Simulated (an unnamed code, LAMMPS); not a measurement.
# Liquid Si0.6C0.4 at 3700 K (146 atoms): cheaper and dearer calculations compared, part 3 of 3

Aim: see how far forces, energy and pressure of liquid Si0.6C0.4 at 3700 K (146 atoms) move when the settings change, and what each change costs. A setting counts as converged where the r.m.s. difference of forces stays under 1 % of the r.m.s. force.

unnamed code; Kohn-Sham DFT, PBE, PAW (set soft_2), plane waves.

The cell: 88 Si and 58 C. The network of bonds at the start is that of the classical potential that made the cell. Only the Γ point is sampled in the main run, in a cell whose shortest periodic width is 12 Å.

So far. Step 9 (Functional BLYP): Forces differ from the reference by 130 meV/Å r.m.s., 8.1 % of their size; the pressure by +6.0 GPa. Step 10 (K-mesh 2×2×2): Forces differ from the reference by 144 meV/Å r.m.s., 9.0 % of their size, far over a tolerance of 1 %; the energy by -0.29 meV/atom and the pressure by +0.089 GPa. It took 9.7 min and 9 cycles; the reference's time can't be set against it, since the two runs asked for unlike analyses.

## (11) Dispersion D3(BJ)

Semilocal functionals miss long-range dispersion, so a term for it is added. Such a term doesn't depend on the density, so the levels stay.

This step: Kohn-Sham DFT, PBE+D3(BJ), PAW (set soft_2), plane waves (unnamed code).

Contents of input.yaml:

```yaml
crystal:
  lattice:
    - [12.1737, 0.0, 0.0]
    - [0.0, 12.1737, 0.0]
    - [0.0, 0.0, 12.1737]
  atoms:
    [... the 146 atom lines of step 3 ...]
kpoints:
  mp_grid: { grid: [1, 1, 1] }
hamiltonian:
  xc: pbe
  dispersion: d3bj
scf:
  occupations: { method: fermi_dirac, width: 0.025 }
output:
  forces: true
  stress: true
  populations: intrinsic
  dos:
    method: { smearing: { sigma: 0.08 } }
    de: 0.1
    projected: { site_lists: { C: [C], Si: [Si] } }
  eigenvalues: true
```

Run with:

```console
> dft run input.yaml --threads 4 --pin off --max-ram 8192MiB --backend cpu --events-out ev --progress --plain --runs-dir out
```

Numbers of over 12 decimals in the logs are rounded to 6 here.

Output:

```text
[...]
Crystal: 146 atoms, lattice volume = 1804.130 Å³
Basis set: ecut = 420 eV, 35273 PW (Γ), exchange–correlation on 180×180×180 points (8 copies of the dense FFT grid, shifted against one another)
Bands: 438, of which v1, the nominal top of the filled ones, is band 292 counted from 1 (291 counted from 0)
Symmetry: 1 space group operations
[...]
k-points: 1
[...]
SCF iter   1: F=—  HF=-70418.840788 eV  |F-HF|=—  |Δ(HF+E_count)|=         —  Δρ=8.48e-3  dr2=4.17e0  ethr=1.77e-3  ⟨swp⟩=6.0  Hψ=2052  notcnv=0  defer=44
[...]
SCF iter   8: F=—  HF=-70418.365641 eV  |F-HF|=—  |Δ(HF+E_count)|=   1.32e-7  Δρ=2.50e-6  dr2=2.88e-7  ethr=6.79e-10  ⟨swp⟩=2.0  Hψ=614  notcnv=0  defer=118
SCF iter   9: F=-70418.365641 eV  HF=-70418.365641 eV  |F-HF|=7.47e-9  |Δ(HF+E_count)|=   1.79e-8  Δρ=6.82e-7  dr2=2.10e-8  ethr=1.71e-11  ⟨swp⟩=14.0  Hψ=2343  notcnv=0
WARN: dispersion: an atom stands within reach of a switch of its C6 between two reference coordination numbers of its element: through that C6 alone, e_disp changes by 0.025 eV or more while the distances to its neighbours run over a stretch of 0.05 Å that contains this geometry (sites counted from 0 in the run's list of atoms or, [...]
SCF 1 converged in 9 iterations: F = -70418.365641 eV  dr2 = 2.10e-8
[...]
SCF converged after 9 iterations
Free energy (F): -70418.365641 eV
[...]
Internal energy: -70418.255083 eV  (E = F + TS)
E sigma→0 (E₀):  -70418.310362 eV
Entropy (-TS):   -0.110558 eV (-0.757 meV/atom)
Fermi energy:    9.428852 eV
[...]
Σ components = -70418.365641   (vs F -70418.365641, Δ=0.00e0)
--- Forces (eV/Å), atoms counted from 1 ---
  atom   1  Si    -0.11709526    -1.21900569    -4.09216620
  atom   2  Si    -0.31862053    -0.49518169    -0.04276050
  atom   3  Si     0.99419150    -0.24683838     0.95521643
  atom   4  Si     0.53949407    -0.08551097    -0.63482534
[...]
atom 146  C      0.72619649    -0.48921725    -0.59860322
  max |Σ_I F_I| component: 5.86e-5 eV/Å
--- Stress (GPa, compression-positive) ---
        0.954471       1.730440       0.831606
        1.730439       1.386858       1.081230
        0.831606       1.081230       0.340745
  P = ⅓ Tr σ = 0.8940 GPa (8.940 kbar)
--- Band table (eV) ---
[...]
--- intrinsic populations: 146 sites ---
  site symbol       q [e]
     0     Si      3.6423
     1     Si      3.7351
     2     Si      3.6113
[...]
145      C      4.2718
  spilling = -0.000000 (of n_electrons = 584.000000)
```

Run time: 40 s. Hardware: 4 threads of Arm Neoverse V1, shared host; peak memory 2.5 GiB; 2.6 min of CPU time.

The program notes that the dispersion model switches parameters near this geometry.

Forces differ from the reference by 46 meV/Å r.m.s., 2.9 % of their size; the pressure by -3.4 GPa. The program warns that the dispersion model switches parameters near this geometry, so part of the change in forces and pressure may be an artefact.

## (12) With basis.ecutwfc = "33.1 Ry" and scf.initial_density.chi_scale = 0.1

Changed here: basis.ecutwfc = "33.1 Ry" and scf.initial_density.chi_scale = 0.1.

This step: Kohn-Sham DFT, PBE, PAW (set soft_2), plane waves (unnamed code).

input.yaml, the sections that differ from step 11:

```yaml
hamiltonian:
  xc: pbe
scf:
  occupations: { method: fermi_dirac, width: 0.025 }
  initial_density: { chi_scale: 0.1 }
output:
  forces: true
  stress: true
  populations: true
  dos:
    method: { smearing: { sigma: 0.15 } }
    de: 0.1
    projected: { site_lists: { C: [C], Si: [Si] } }
  eigenvalues: true
basis:
  ecutwfc: "33.1 Ry"
# crystal, kpoints: as in step 11
```

Output:

```text
[...]
Crystal: 146 atoms, lattice volume = 1804.130 Å³
Basis set: ecut = 450.348442 eV, 39127 PW (Γ), exchange–correlation on 180×180×180 points (8 copies of the dense FFT grid, shifted against one another)
Bands: 438, of which v1, the nominal top of the filled ones, is band 292 counted from 1 (291 counted from 0)
Symmetry: 1 space group operations
[...]
k-points: 1
[...]
SCF iter   1: F=—  HF=-70448.724679 eV  |F-HF|=—  |Δ(HF+E_count)|=         —  Δρ=8.89e-2  dr2=7.12e2  ethr=3.10e-3  ⟨swp⟩=6.0  Hψ=1997  notcnv=0  defer=49
[...]
SCF iter  10: F=—  HF=-70374.153137 eV  |F-HF|=—  |Δ(HF+E_count)|=   2.48e-8  Δρ=3.08e-6  dr2=5.47e-7  ethr=1.11e-9  ⟨swp⟩=3.0  Hψ=693  notcnv=0  defer=118
SCF iter  11: F=-70374.153137 eV  HF=-70374.153137 eV  |F-HF|=3.23e-8  |Δ(HF+E_count)|=   7.07e-9  Δρ=1.03e-6  dr2=5.96e-8  ethr=1.71e-11  ⟨swp⟩=15.0  Hψ=2849  notcnv=0
SCF 1 converged in 11 iterations: F = -70374.153137 eV  dr2 = 5.96e-8
[...]
SCF converged after 11 iterations
Free energy (F): -70374.153137 eV
[...]
Internal energy: -70374.042571 eV  (E = F + TS)
E sigma→0 (E₀):  -70374.097854 eV
Entropy (-TS):   -0.110566 eV (-0.757 meV/atom)
Fermi energy:    9.428770 eV
[...]
Σ components = -70374.153137   (vs F -70374.153137, Δ=0.00e0)
--- Forces (eV/Å), atoms counted from 1 ---
  atom   1  Si    -0.11938125    -1.26329287    -4.32888559
  atom   2  Si    -0.30702316    -0.50339244    -0.04068856
  atom   3  Si     1.03914195    -0.30065414     1.01611443
  atom   4  Si     0.55902150    -0.20954506    -0.58834295
[...]
atom 146  C      0.70015619    -0.50107033    -0.61033679
  max |Σ_I F_I| component: 7.03e-5 eV/Å
--- Stress (GPa, compression-positive) ---
        4.281832       1.792177       0.847184
        1.792177       4.774046       1.076663
        0.847184       1.076663       3.709538
  P = ⅓ Tr σ = 4.2551 GPa (42.551 kbar)
--- Band table (eV) ---
[...]
--- Löwdin populations: 146 sites ---
  site symbol       q [e]
     0     Si      3.5955
     1     Si      3.6847
     2     Si      3.5596
[...]
145      C      4.2279
  spilling = 0.013979 (of n_electrons = 584.000000)
```

The job ended after 51 s (4 threads; peak memory 2.6 GiB).

Forces differ from the reference by 0.52 meV/Å r.m.s., 0.033 % of their size, well within a tolerance of 1 %; the energy by -0.88 meV/atom.

## (13) The ladder side by side

Each row is set against the plane-wave reference (Kohn-Sham DFT, PBE, PAW (set soft_2), plane waves; r.m.s. force component 1.59 eV/Å). Energies are set beside the reference only for runs with its functional, potentials and electron count. The program adds a Pulay correction for the finite basis to its stress, so pressure follows the cutoff otherwise than in a code without one. Times are for 4 threads of Arm Neoverse V1, shared host. The reference's time includes ELF and grids, which some other runs skip.

```
                                                              run  Δ force, r.m.s. (meV/Å)  share of r.m.s. force (%)  Δ energy (meV/atom)  Δ pressure (GPa)  cycles     time  host memory (GiB)
                                                        reference                        -                          -                    -                 -       9     45 s                2.4
                                            support functions low                    0.947                     0.0594                -1.45           -0.0044      11  2.5 min                2.9
                                                    cutoff 300 eV                     50.4                       3.16                 60.0             0.236       9     25 s                1.6
                                                    accuracy high                    0.004                     3.0e-4                    0                 0      11     43 s                2.5
                                                    cutoff 500 eV                    0.609                     0.0382                -1.14           -2.0e-4       9     47 s                2.9
                                      own harder PAW set (820 eV)                     3.16                      0.198                    -            0.0111      11  1.9 min                5.6
                                                  functional BLYP                      130                       8.14                    -              5.99       9     41 s                2.5
                                                     k-mesh 2×2×2                      144                       9.02               -0.289            0.0892       9  9.7 min                6.7
                                              dispersion D3(BJ) ‡                     45.6                       2.86                    -             -3.36       9     40 s                2.5
basis.ecutwfc = "33.1 Ry" and scf.initial_density.chi_scale = 0.1                    0.521                     0.0327               -0.879           -4.0e-4      11     51 s                2.6
```

‡ The program warns that the dispersion model switches parameters near this geometry, so part of these differences may be an artefact.

## (14) What the reference run shows

With the settings judged, the reference run is read for its physics.

Length of the force by element:

```
element  coordination  atoms  mean length of the force (eV/Å)  spread  least  most
      C           all     58                             2.76    1.37  0.846  6.89
     Si           all     88                             2.26    1.13  0.368  5.98
```

Löwdin charges by element (they lack the spilled electrons, 0.056 e an atom on average):

```
element  coordination  atoms  mean charge (e)  spread    least    most
      C           all     58           -0.482   0.225   -0.891  0.0031
     Si           all     88            0.411   0.255  -0.0713    1.08
```

States in the cell by windows of 1 eV, zero at the Fermi level; the larger projections on atomic orbitals stand beside the total:

```
from (eV)  to (eV)  total  Si p   C p  Si s  C s
      -14      -13   19.1   4.5   2.8   4.8  6.9
      -13      -12   22.2   5.3   4.1   5.7  6.9
      -12      -11   22.6   5.7   5.0   7.4  4.4
      -11      -10   27.3   7.0   7.1   9.2  3.9
      -10       -9   33.3   9.2   9.9  11.2  2.8
       -9       -8   33.2   9.1  11.9   9.4  2.6
       -8       -7   41.7  12.0  17.0   9.7  2.8
       -7       -6   45.5  15.7  19.0   8.3  2.2
       -6       -5   49.4  19.4  20.8   6.9  1.8
       -5       -4   51.5  22.5  21.1   5.6  1.8
       -4       -3   51.6  23.9  20.1   5.1  1.8
       -3       -2   49.8  24.2  17.8   5.0  1.7
       -2       -1   44.9  22.4  14.9   4.7  1.5
       -1        0   46.4  22.3  14.6   5.4  1.9
        0        1   46.9  22.6  13.3   5.7  2.1
        1        2   49.4  24.3  11.1   6.8  2.5
        2        3   50.9  24.8   9.9   7.0  2.6
        3        4   56.6  26.4   9.8   7.7  2.8
        4        5   61.3  27.3   9.6   7.7  3.2
```

Between -19 and -14 eV lie 46 more states.

The levels nearest the highest filled one (over half full), pooled over k-points and spins:

```
level less the highest filled one (eV)  occupation
                                -0.189           2
                                -0.176           2
                                -0.106        2.00
                                -0.103        2.00
                               -0.0735        2.00
                                     0        1.93
                                0.0847       0.971
                                 0.100       0.674
                                 0.128       0.291
                                 0.153       0.114
                                 0.194       0.023
                                 0.268       0.001
```

Valence density in the ac plane at fractional y = 0.204, with atoms of Si and C within 0.2 Å of it. It is the smooth field of the valence electrons, not physical close to the nuclei.

Ten even steps from '0' (0.1 e/Å³) to '9' (1.8 e/Å³), each cell a mean:
```
1111111000014898421111000001111111
1221001100002454211111000000001111
1221111100000110000111111000000111
1111110000000000001111221100001111
0011000000000011111111111101111211
0000000024431111112100000001110111
0000000148852110001000000001100111
0000000124421111111000000000111110
0011110001100001111111110000000000
0111011000000000112211111000000000
0110011000000000011110011100111000
0121110000001110000121111111101100
0111100000025531000145310011001110
0011000001259962101488620001221100
0000011111247863113698520001221000
0000012211122332112344210011221000
0000122221000111111110000011001100
0000011110000011110000000111111000
0000000000000000000000000011100000
0000000000111100000000000000000000
4310000001111100000000000000000013
9620000001101110001110000001111248
6420000001112332210011000011111246
2110000000013676421011100011111122
```
Columns run along a (12.2 Å), rows up along c (12.2 Å). Atoms in or near the plane, at fractional coordinates: Si at (0.56, 0.03), Si at (0.48, 0.73), Si at (0.11, 0.56), Si at (0.64, 0.55), Si at (0.13, 0.92), Si at (0.85, 0.48), Si at (0.84, 0.30), Si at (0.89, 0.74), C at (0.00, 0.08), C at (0.62, 0.40), C at (0.42, 0.98).

Electrostatic potential energy in the ac plane at fractional y = 0.204, with atoms of Si and C within 0.2 Å of it. With pseudopotentials it is smooth inside the atoms' cores, unlike the true potential.

Ten even steps from '0' (-49 eV) to '9' (12 eV), each cell a mean:
```
9985336899997202786568999998878999
8861003899999757999899999999999887
8874125899999999999888898999999877
8998778999999999999878888899999888
9999999999999987678888999999865789
9999999997689962126899999998510268
9999999973168851015899999998500168
9999999986689985458999999999865689
9987789999999999899998899999999999
9741148999999999999853358999999999
9720027999999899999720027998778999
9864468999998889999852248985113799
9998899999987789999987789984002699
9999999989961058999721599997546899
9999998657873267778610489998888999
9999987435898874236877899985346899
9999987656899984125899999962004899
9999998889999987668999999974125899
9999999999999999999999999998788999
9999999999877899999999999999999999
6899999997313689999999999999999997
0489999986101589986578999998888961
2599999998645789851016899987446873
8999889999988525750016899986436898
```
Columns run along a (12.2 Å; values clipped at the 3rd and 97th percentile), rows up along c (12.2 Å). Atoms in or near the plane, at fractional coordinates: Si at (0.56, 0.03), Si at (0.48, 0.73), Si at (0.11, 0.56), Si at (0.64, 0.55), Si at (0.13, 0.92), Si at (0.85, 0.48), Si at (0.84, 0.30), Si at (0.89, 0.74), C at (0.00, 0.08), C at (0.62, 0.40), C at (0.42, 0.98).

Mean Löwdin charges: C -0.48, Si +0.41 e (they miss 1.4 % of the electrons, so they add up to more than the cell's charge). Within 0.4 eV of the Fermi level the largest share is Si p (50 % of the projected weight).

## (15) Distances and neighbours

These statistics describe the geometry on which the runs were made.

Density 2.92 g/cm³, 12.36 Å³ an atom.

g(r), total and by pair (bins of 0.1 Å):

```
r (Å)  total  Si-Si  Si-C   C-C
 1.15   0.00   0.00  0.00  0.00
 1.25   0.08   0.00  0.00  0.53
 1.35   0.43   0.00  0.00  2.74
 1.45   0.77   0.00  0.00  4.88
 1.55   0.56   0.00  0.00  3.58
 1.65   0.25   0.00  0.10  1.27
 1.75   0.66   0.00  1.19  0.57
 1.85   1.34   0.00  2.80  0.00
 1.95   1.10   0.00  2.29  0.00
 2.05   1.09   0.17  2.14  0.00
 2.15   0.55   0.39  0.79  0.18
 2.25   0.64   1.31  0.34  0.00
 2.35   0.83   1.62  0.26  0.77
 2.45   0.83   1.74  0.09  0.98
 2.55   0.79   1.14  0.43  1.06
 2.65   1.13   1.38  0.95  1.10
 2.75   1.05   1.03  1.11  0.90
 2.85   1.27   1.00  1.62  0.83
 2.95   1.11   1.19  1.13  0.89
 3.05   1.38   1.76  1.21  1.01
 3.15   1.53   1.72  1.47  1.29
 3.25   1.47   1.55  1.31  1.78
 3.35   1.16   1.39  1.10  0.83
 3.45   1.02   0.94  1.02  1.22
 3.55   1.07   1.06  1.03  1.22
 3.65   1.05   0.92  1.03  1.41
 3.75   0.96   0.79  0.94  1.40
 3.85   0.82   0.62  0.89  1.03
 3.95   0.86   0.74  0.94  0.88
 4.05   0.88   0.86  0.87  0.94
 4.15   0.91   0.80  0.93  1.09
 4.25   0.75   0.64  0.84  0.76
 4.35   0.86   0.63  1.05  0.82
 4.45   0.94   0.88  0.90  1.21
 4.55   0.83   0.82  0.76  1.07
 4.65   0.99   1.00  0.96  1.07
 4.75   1.02   0.95  1.14  0.79
 4.85   1.06   1.18  0.92  1.20
 4.95   0.87   0.97  0.86  0.66
 5.05   1.17   1.32  1.15  0.87
 5.15   1.00   1.12  0.91  1.00
 5.25   1.02   1.24  0.89  0.90
 5.35   1.10   1.28  0.91  1.22
 5.45   1.10   1.10  1.15  0.98
```

Local excerpt of 13 atoms (numbers count through the whole input) about C134, which bears the longest force; x, y, z are measured from there.

```
atom      x      y      z  distance (Å)  Löwdin charge (e)     Fx     Fy  Fz (eV/Å)
C134   0.00   0.00   0.00          0.00              -0.23   0.01  -6.68       1.71
 C99   0.34   1.13  -0.47          1.27              -0.34   2.63   4.83      -2.00
C109   0.87  -1.34   0.02          1.60              -0.08   0.41  -0.34      -2.04
Si16  -1.65  -0.63   0.56          1.85               0.66  -1.53   1.40       0.86
C115   1.58  -1.71   1.16          2.60              -0.11   0.87  -1.28      -2.53
Si70   1.13   0.60   2.42          2.74               1.08  -2.15   0.93       0.65
Si36   2.21   1.11  -1.36          2.82               0.48  -1.10   2.08       0.25
 C92  -2.70   1.03   0.17          2.90              -0.47   2.65  -3.10      -0.82
C133   1.26  -2.30  -1.25          2.90              -0.32  -1.23   2.70       1.58
Si45  -0.02   2.93   0.29          2.94               0.68   0.53  -0.23      -0.82
C103  -1.07   0.85  -2.63          2.96              -0.40  -0.48   1.45      -0.74
C118   1.41  -1.14   2.35          2.97              -0.64   0.28   1.48       0.48
 C95  -0.98  -0.57  -2.79          3.01              -0.48  -0.36   1.11      -0.73
```

## (16) Outcome

```json
{
 "free energy per atom": "-482.0139 eV/atom",
 "pressure": "4.256 GPa",
 "r.m.s. force component": "1.594 eV/Å",
 "wall time of the 10 DFT runs": "19 min"
}
```

**Reading.** Tightening the reference moves its forces by 0.038 % with a cutoff of 500 eV, 9.0 % with the k-mesh 2×2×2 and 3.0e-4 % with the preset high at the same cutoff, so it isn't converged in k-sampling. Of the other numerical variants, basis.ecutwfc = "33.1 Ry" and scf.initial_density.chi_scale = 0.1 (0.033 %) and support functions low (0.059 %) stay within 1 % of the reference; cutoff 300 eV (3.2 %) lies over 1 %. Dispersion D3(BJ) (2.9 %) is in doubt, since the dispersion model switches parameters near this geometry. Among the changes of functional, dispersion, potentials or spin set against this reference that can be judged, functional BLYP moves the forces most, by 130 meV/Å r.m.s. (8.1 %). Left aside here: dispersion D3(BJ) (46 meV/Å). At 146 atoms the run with support functions low takes roughly 3.4 times the time of plane waves (whose run also made extra analyses, so the like-for-like ratio is larger), in 11 SCF cycles against 9. Differences between support functions and plane waves include what basis error the plane-wave run still has.

5 levels are partly filled, by over 2 % (at Γ alone): at this level the cell shows no clear gap.

**Limits.** The force components of 1.6 eV/Å r.m.s. come partly from thermal motion and partly from the difference between the classical potential and DFT. The pressure of 4.3 GPa is that of one thermal frame, in which the classical model's bond lengths enter as well as the volume, without the kinetic term.

[Logs are printed without paths, hosts, clocks, repeated set-up lines and the standing remarks that a program may print on its own settings, such as how far it seeks lower states.]

[Hosts, paths, dates, database ids (printed as entryN), source tags and the programs' standing remarks are cut or masked in the printed files.]
